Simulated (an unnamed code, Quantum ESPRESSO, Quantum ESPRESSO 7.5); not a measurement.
## 1T-PtSe2, 1 layer: simulated STM images

Aim: filled- and empty-state images of 1T-PtSe2, 1 layer in the Tersoff-Hamann picture.

Main program and level: Quantum ESPRESSO 7.5; plane-wave DFT, LDA, GBRV ultrasoft pseudopotentials (geometry and cross-check by the unnamed code with PAW datasets; geometry under PBE).

## 1. The structure

The cell holds 3 atoms: 2 Se and 1 Pt. Its edges and angles: a = 3.750 Å, b = 3.750 Å, c = 18.268 Å, α = 90.0°, β = 90.0°, γ = 120.0°. It derives from PtSe2. Vacuum lies along c.

## 2. Relaxation with the unnamed code

The geometry comes first, from a plane-wave PAW code, so that the later runs on this slab share one structure.

Contents of input.yaml:

```yaml
crystal:
  lattice:
    - [3.75, 0.0, 0.0]
    - [-1.875, 3.2475952642, 0.0]
    - [0.0, 0.0, 18.2677177955]
  atoms:
    - { symbol: Se, position: [0.6666666667, 0.3333333333, 0.4379310043] }
    - { symbol: Pt, position: [0.0, 0.0, 0.5] }
    - { symbol: Se, position: [0.3333333333, 0.6666666667, 0.5620689957] }
kpoints:
  mp_grid: { grid: [12, 12, 1] }
hamiltonian:
  xc: pbe
scf:
  occupations: { method: fermi_dirac, width: 0.05 }
  convergence: { dr2_threshold: 1.0e-08 }
relax:
  f_tol: 0.02
output:
  write_potential: true
  write_density: true
  volumetric_format: npy
```

On the command line:

```sh
> dft run input.yaml --threads 4 --pin off --max-ram 8192MiB --backend cpu --events-out ev --progress --plain --runs-dir out
```

Numbers of over 12 decimals in the logs are rounded to 6 here.

The log of the run:

```text
Engine: dft, aarch64-unknown-linux-gnu
Pseudopotentials: kind: paw
Pseudopotential: Se, paw, valence charge 16, recommended cutoff 420 eV (normal), Se.paw
Pseudopotential: Pt, paw, valence charge 18, recommended cutoff 420 eV (normal), Pt.paw
Functional definition: PBE
  parameter kappa = 0.804
  parameter beta = 0.066725
  exchange = pbe_x(kappa = kappa, mu = beta*pi^2/3)
  correlation = pbe_c(beta = beta)
Crystal: 3 atoms, lattice volume = 222.473 Å³
Basis set: ecut = 420 eV, 4357 PW (Γ), exchange–correlation on 54×54×250 points (8 copies of the dense FFT grid, shifted against one another)
Bands: 30, of which v1, the nominal top of the filled ones, is band 25 counted from 1 (24 counted from 0)
Symmetry: 12 space group operations
Space group: P-3m1 (ITA 164), of the structure as read, at distance tolerance 6.1e-5 Å
k-points: 19 of 144
Non-local potential: Se, projectors of the file, l = 0: 2, l = 1: 2, l = 2: 3, l = 3: 1
Non-local potential: Pt, projectors of the file, l = 0: 3, l = 1: 2, l = 2: 2, l = 3: 1
PAW form: soft (Blöchl's): semilocal exchange-correlation on the pseudo side does not see the compensation charge
PAW one-centre angular grid: Se, 590 points (default); XC on 64 Gauss nodes
PAW one-centre angular grid: Pt, 590 points (default); XC on 64 Gauss nodes
Initial density: superposition of atomic densities (neutral atoms: chi_scale 0, normalization atom), corrected by the library's trained network
Initial wavefunctions: pseudopotential atomic-orbital guess
Functional: x = pbe(κ = 0.804, μ = 0.219515), c = pbe(β = 0.066725)
SCF iter   1: F=—  HF=-23461.996115 eV  |F-HF|=—  |Δ(HF+E_count)|=         —  Δρ=1.93e-3  dr2=8.35e-3  ethr=1.77e-3  ⟨swp⟩=8.1  Hψ=2705  notcnv=0
preconditioner: auto → Resta (q_TF=auto, 2.127 Å⁻¹)  ε∞=2.4  [insulator: Δε(μ)=1.152 eV  Ē_g=9.911 eV  σ=0.050 eV  W_gap=1.00  n_scr=42 (ndim 8)  ℏωp=11.7 eV  f_vac=0.700  D(μ)=0.00/eV (n_scr^D=0)  ε∞_Penn≈2.4  vacuum switching on, ρ_ref=7.1e-3 e/Å³]
SCF iter   2: F=—  HF=-23461.993148 eV  |F-HF|=—  |Δ(HF+E_count)|=   2.97e-3  Δρ=8.62e-4  dr2=1.65e-3  ethr=1.67e-5  ⟨swp⟩=2.0  Hψ=1014  notcnv=0  defer=5
SCF iter   3: F=—  HF=-23461.993124 eV  |F-HF|=—  |Δ(HF+E_count)|=   2.39e-5  Δρ=4.42e-4  dr2=7.36e-4  ethr=3.30e-6  ⟨swp⟩=2.0  Hψ=844  notcnv=0  defer=5
SCF iter   4: F=—  HF=-23461.992997 eV  |F-HF|=—  |Δ(HF+E_count)|=   1.27e-4  Δρ=1.21e-4  dr2=2.71e-5  ethr=1.47e-6  ⟨swp⟩=2.0  Hψ=724  notcnv=0  defer=5
SCF iter   5: F=—  HF=-23461.992999 eV  |F-HF|=—  |Δ(HF+E_count)|=   2.85e-6  Δρ=2.71e-5  dr2=1.47e-6  ethr=5.43e-8  ⟨swp⟩=3.1  Hψ=1229  notcnv=0  defer=5
SCF iter   6: F=—  HF=-23461.992969 eV  |F-HF|=—  |Δ(HF+E_count)|=   3.06e-5  Δρ=9.80e-6  dr2=1.50e-7  ethr=2.95e-9  ⟨swp⟩=2.0  Hψ=767  notcnv=0  defer=6
SCF iter   7: F=-23461.992969 eV  HF=-23461.992969 eV  |F-HF|=4.73e-10  |Δ(HF+E_count)|=   1.09e-7  Δρ=1.13e-6  dr2=2.61e-9  ethr=2.00e-11  ⟨swp⟩=8.0  Hψ=3950  notcnv=0
SCF 1 converged in 7 iterations: F = -23461.992969 eV  dr2 = 2.61e-9
  greatest PAW one-centre occupation: 1.000 electrons in one spin orbital (limit 2), on the Pt atom at site 1 (counted from 0), in its partial waves of l = 0
relax step   1: F+E_penalty+E_count = -23461.99296897 eV  Δ(F+E_penalty+E_count) = +0.000e0 eV  max|allowed force component| = 2.195e0 eV/Å  Δτ_max = 0.0000 Å  (7 SCF iters, accepted)
Initial density: handed on by an earlier stage of this run
Initial wavefunctions: those handed on with the density
iter 1 solved again at ethr=1.18e-4 eV; its pass at ethr=3.10e-3 eV (dr2=5.91e-2 eV) is discarded
SCF iter   1: F=—  HF=-23462.362655 eV  |F-HF|=—  |Δ(HF+E_count)|=         —  Δρ=7.03e-3  dr2=6.02e-2  ethr=1.18e-4  ⟨swp⟩=1.7  Hψ=2674  notcnv=0  defer=4
preconditioner: auto → Resta (q_TF=auto, 2.127 Å⁻¹)  ε∞=2.6  [insulator: Δε(μ)=1.349 eV  Ē_g=9.246 eV  σ=0.050 eV  W_gap=1.00  n_scr=42 (ndim 8)  ℏωp=11.7 eV  f_vac=0.678  D(μ)=0.00/eV (n_scr^D=0)  ε∞_Penn≈2.6  vacuum switching on, ρ_ref=6.2e-3 e/Å³]
SCF iter   2: F=—  HF=-23462.354796 eV  |F-HF|=—  |Δ(HF+E_count)|=   7.86e-3  Δρ=3.76e-3  dr2=1.71e-2  ethr=1.18e-4  ⟨swp⟩=2.6  Hψ=924  notcnv=0  defer=4
SCF iter   3: F=—  HF=-23462.354816 eV  |F-HF|=—  |Δ(HF+E_count)|=   1.93e-5  Δρ=1.81e-3  dr2=7.92e-3  ethr=3.42e-5  ⟨swp⟩=2.0  Hψ=789  notcnv=0  defer=4
SCF iter   4: F=—  HF=-23462.354074 eV  |F-HF|=—  |Δ(HF+E_count)|=   7.41e-4  Δρ=3.71e-4  dr2=2.98e-4  ethr=1.58e-5  ⟨swp⟩=2.0  Hψ=759  notcnv=0  defer=4
SCF iter   5: F=—  HF=-23462.354109 eV  |F-HF|=—  |Δ(HF+E_count)|=   3.48e-5  Δρ=8.26e-5  dr2=1.81e-5  ethr=5.95e-7  ⟨swp⟩=2.1  Hψ=811  notcnv=0  defer=5
SCF iter   6: F=—  HF=-23462.354148 eV  |F-HF|=—  |Δ(HF+E_count)|=   3.93e-5  Δρ=2.58e-5  dr2=1.62e-6  ethr=3.62e-8  ⟨swp⟩=2.0  Hψ=964  notcnv=0  defer=5
SCF iter   7: F=—  HF=-23462.354118 eV  |F-HF|=—  |Δ(HF+E_count)|=   3.02e-5  Δρ=7.77e-6  dr2=1.08e-7  ethr=3.24e-9  ⟨swp⟩=2.0  Hψ=966  notcnv=0  defer=5
SCF iter   8: F=-23462.354118 eV  HF=-23462.354118 eV  |F-HF|=2.23e-9  |Δ(HF+E_count)|=   1.66e-7  Δρ=8.37e-7  dr2=1.58e-9  ethr=2.00e-11  ⟨swp⟩=7.9  Hψ=3770  notcnv=0
SCF 2 converged in 8 iterations: F = -23462.354118 eV  dr2 = 1.58e-9
relax step   2: F+E_penalty+E_count = -23462.35411833 eV  Δ(F+E_penalty+E_count) = -3.611e-1 eV  max|allowed force component| = 2.505e-1 eV/Å  Δτ_max = 0.1959 Å  (8 SCF iters, accepted)
SCF iter   1: F=—  HF=-23462.359999 eV  |F-HF|=—  |Δ(HF+E_count)|=         —  Δρ=8.25e-4  dr2=8.94e-4  ethr=1.69e-5  ⟨swp⟩=4.2  Hψ=1589  notcnv=0  defer=5
preconditioner: auto → Resta (q_TF=auto, 2.127 Å⁻¹)  ε∞=2.6  [insulator: Δε(μ)=1.409 eV  Ē_g=9.286 eV  σ=0.050 eV  W_gap=1.00  n_scr=42 (ndim 8)  ℏωp=11.7 eV  f_vac=0.682  D(μ)=0.00/eV (n_scr^D=0)  ε∞_Penn≈2.6  vacuum switching on, ρ_ref=6.3e-3 e/Å³]
SCF iter   2: F=—  HF=-23462.359882 eV  |F-HF|=—  |Δ(HF+E_count)|=   1.17e-4  Δρ=4.44e-4  dr2=2.71e-4  ethr=1.79e-6  ⟨swp⟩=2.2  Hψ=864  notcnv=0  defer=5
SCF iter   3: F=—  HF=-23462.359877 eV  |F-HF|=—  |Δ(HF+E_count)|=   5.27e-6  Δρ=2.29e-4  dr2=1.20e-4  ethr=5.41e-7  ⟨swp⟩=2.0  Hψ=733  notcnv=0  defer=5
SCF iter   4: F=—  HF=-23462.359865 eV  |F-HF|=—  |Δ(HF+E_count)|=   1.18e-5  Δρ=4.37e-5  dr2=3.88e-6  ethr=2.40e-7  ⟨swp⟩=2.0  Hψ=707  notcnv=0  defer=5
SCF iter   5: F=—  HF=-23462.359856 eV  |F-HF|=—  |Δ(HF+E_count)|=   8.63e-6  Δρ=1.08e-5  dr2=2.73e-7  ethr=7.76e-9  ⟨swp⟩=2.0  Hψ=762  notcnv=0  defer=5
SCF iter   6: F=—  HF=-23462.359857 eV  |F-HF|=—  |Δ(HF+E_count)|=   2.11e-7  Δρ=2.17e-6  dr2=1.25e-8  ethr=5.46e-10  ⟨swp⟩=2.3  Hψ=834  notcnv=0  defer=5
SCF iter   7: F=-23462.359857 eV  HF=-23462.359857 eV  |F-HF|=3.00e-9  |Δ(HF+E_count)|=   2.04e-8  Δρ=8.48e-7  dr2=1.32e-9  ethr=2.00e-11  ⟨swp⟩=8.9  Hψ=3514  notcnv=0
SCF 3 converged in 7 iterations: F = -23462.359857 eV  dr2 = 1.32e-9
relax step   3: F+E_penalty+E_count = -23462.35985659 eV  Δ(F+E_penalty+E_count) = -5.738e-3 eV  max|allowed force component| = 4.979e-3 eV/Å  Δτ_max = 0.0232 Å  (7 SCF iters, accepted)
NSCF: frozen V_eff on 19 k-points
the band table was solved once a step of the walk had ended and its energy, with any forces and stress, was formed, with the checks that follow a solve (3033 applications of the Hamiltonian). They found nothing against the state; the energy, forces and stress were not computed again (output.eigenvalues in the input reference)
SCF converged after 7 iterations
Free energy (F): -23462.359857 eV
Harris-Foulkes:  -23462.359857 eV  (|F-HF|=3.00e-9)
Internal energy: -23462.359856 eV  (E = F + TS)
E sigma→0 (E₀):  -23462.359856 eV
Entropy (-TS):   -0.000000 eV (-0.000 meV/atom)
Fermi energy:    -0.108355 eV
--- Per-component energies (eV) ---
  E_band       = -1602.142488
  E_kinetic    = 872.301308
  E_local      = -41228.296763  (includes V_loc(G=0)·N_el)
  E_nonlocal   = -990.866341
  E_hartree    = 20047.918320
  E_xc         = -469.362261
  E_vxc        = -498.049889  (∫ρ·V_xc dr)
  E_paw        = -13277.743887  (= ΣΔE_a)
  E_vpaw       = 146.928746  (= ΣTr[D̂ρ^β])
  E_aug_tail   = -0.001005  (compensation charges beyond the density's cutoff)
  E_ewald      = 11583.690772
  E_smearing   = -0.000000  (= −TS)
  E_closure    = -0.000000  (closes the sum)
  Σ components = -23462.359857   (vs F -23462.359857, Δ=0.00e0)
--- Forces (eV/Å), atoms counted from 1 ---
  atom   1  Se    -0.00000000     0.00000000    -0.00497868
  atom   2  Pt    -0.00000000     0.00000000     0.00000000
  atom   3  Se    -0.00000000    -0.00000000     0.00497868
  max |Σ_I F_I| component: 4.63e-18 eV/Å
--- Band table (eV; the first three rows and the last of 19) ---
  k-point 0: bands = [... 21 lower, -2.0224, -1.3864, -0.8482, -0.8482, 2.1111, 2.1111, 3.6759, 4.4680, ... 1 higher]
  k-point 1: bands = [... 21 lower, -2.2785, -1.2582, -0.8827, -0.8461, 1.6310, 2.0017, 3.9367, 4.6126, ... 1 higher]
  k-point 2: bands = [... 21 lower, -2.7358, -1.0313, -0.9756, -0.9203, 0.8215, 1.8045, 4.4879, 4.8898, ... 1 higher]
  k-point 18: bands = [... 21 lower, -3.2958, -2.9949, -1.7793, -1.7793, 0.9764, 0.9764, 5.2683, 7.3385, ... 1 higher]
--- Relaxed structure (3 steps of the walk, 3 accepted, 0 SCFs on fresh bases) ---
  F+E_penalty+E_count = -23462.35985659 eV   max|allowed force component| = 4.979e-3 eV/Å
  atoms:
    - { symbol: Se, position: [0.666667, 0.333333, 0.428476] }
    - { symbol: Pt, position: [0, 0, 0.5] }
    - { symbol: Se, position: [0.333333, 0.666667, 0.571524] }
```

The job ended after 4.9 s (4 threads of Arm Neoverse V2, shared host; peak memory 0.57 GiB).

Step by step:

```
step  energy less that of the first step (eV)  largest force component (eV/Å)
   1                                   0.0000                          2.1954
   2                                  -0.3611                          0.2505
   3                                  -0.3669                          0.0050
```

Forces are held to the 12 operations that the run works with; a distortion that breaks them can't arise in this run.

The atoms that moved most (Å):

```csv
atom,dx,dy,dz,length
Se1,0.000,0.000,-0.173,0.173
Se3,0.000,0.000,0.173,0.173
```

Final coordinates:

```xyz
3
Lattice="3.7500 0.0000 0.0000 -1.8750 3.2476 0.0000 0.0000 0.0000 18.2677" Properties=species:S:1:pos:R:3
Se    1.8750    1.0825    7.8273
Pt    0.0000    0.0000    9.1339
Se    0.0000    2.1651   10.4404
```

The relaxation lowers the energy by 122 meV an atom.

Numbers from this step:

| Quantity | Value |
| --- | --- |
| free energy | -23462.3599 eV |
| Fermi energy | -0.1084 eV |
| gap by band count | 1.408 eV |
| symmetry operations | 12 |

[end of part 1 of 4]

[Logs are printed without paths, hosts, clocks, repeated set-up lines and the standing remarks that a program may print on its own settings, such as how far it seeks lower states.]

[Hosts, paths, dates, database ids (printed as entryN), source tags and the programs' standing remarks are cut or masked in the printed files.]

[Maps of the electrostatic potential energy from the unnamed code leave out the sawtooth potential of an applied field or a dipole correction, so their vacuum need not be flat; planar profiles and work functions include it.]
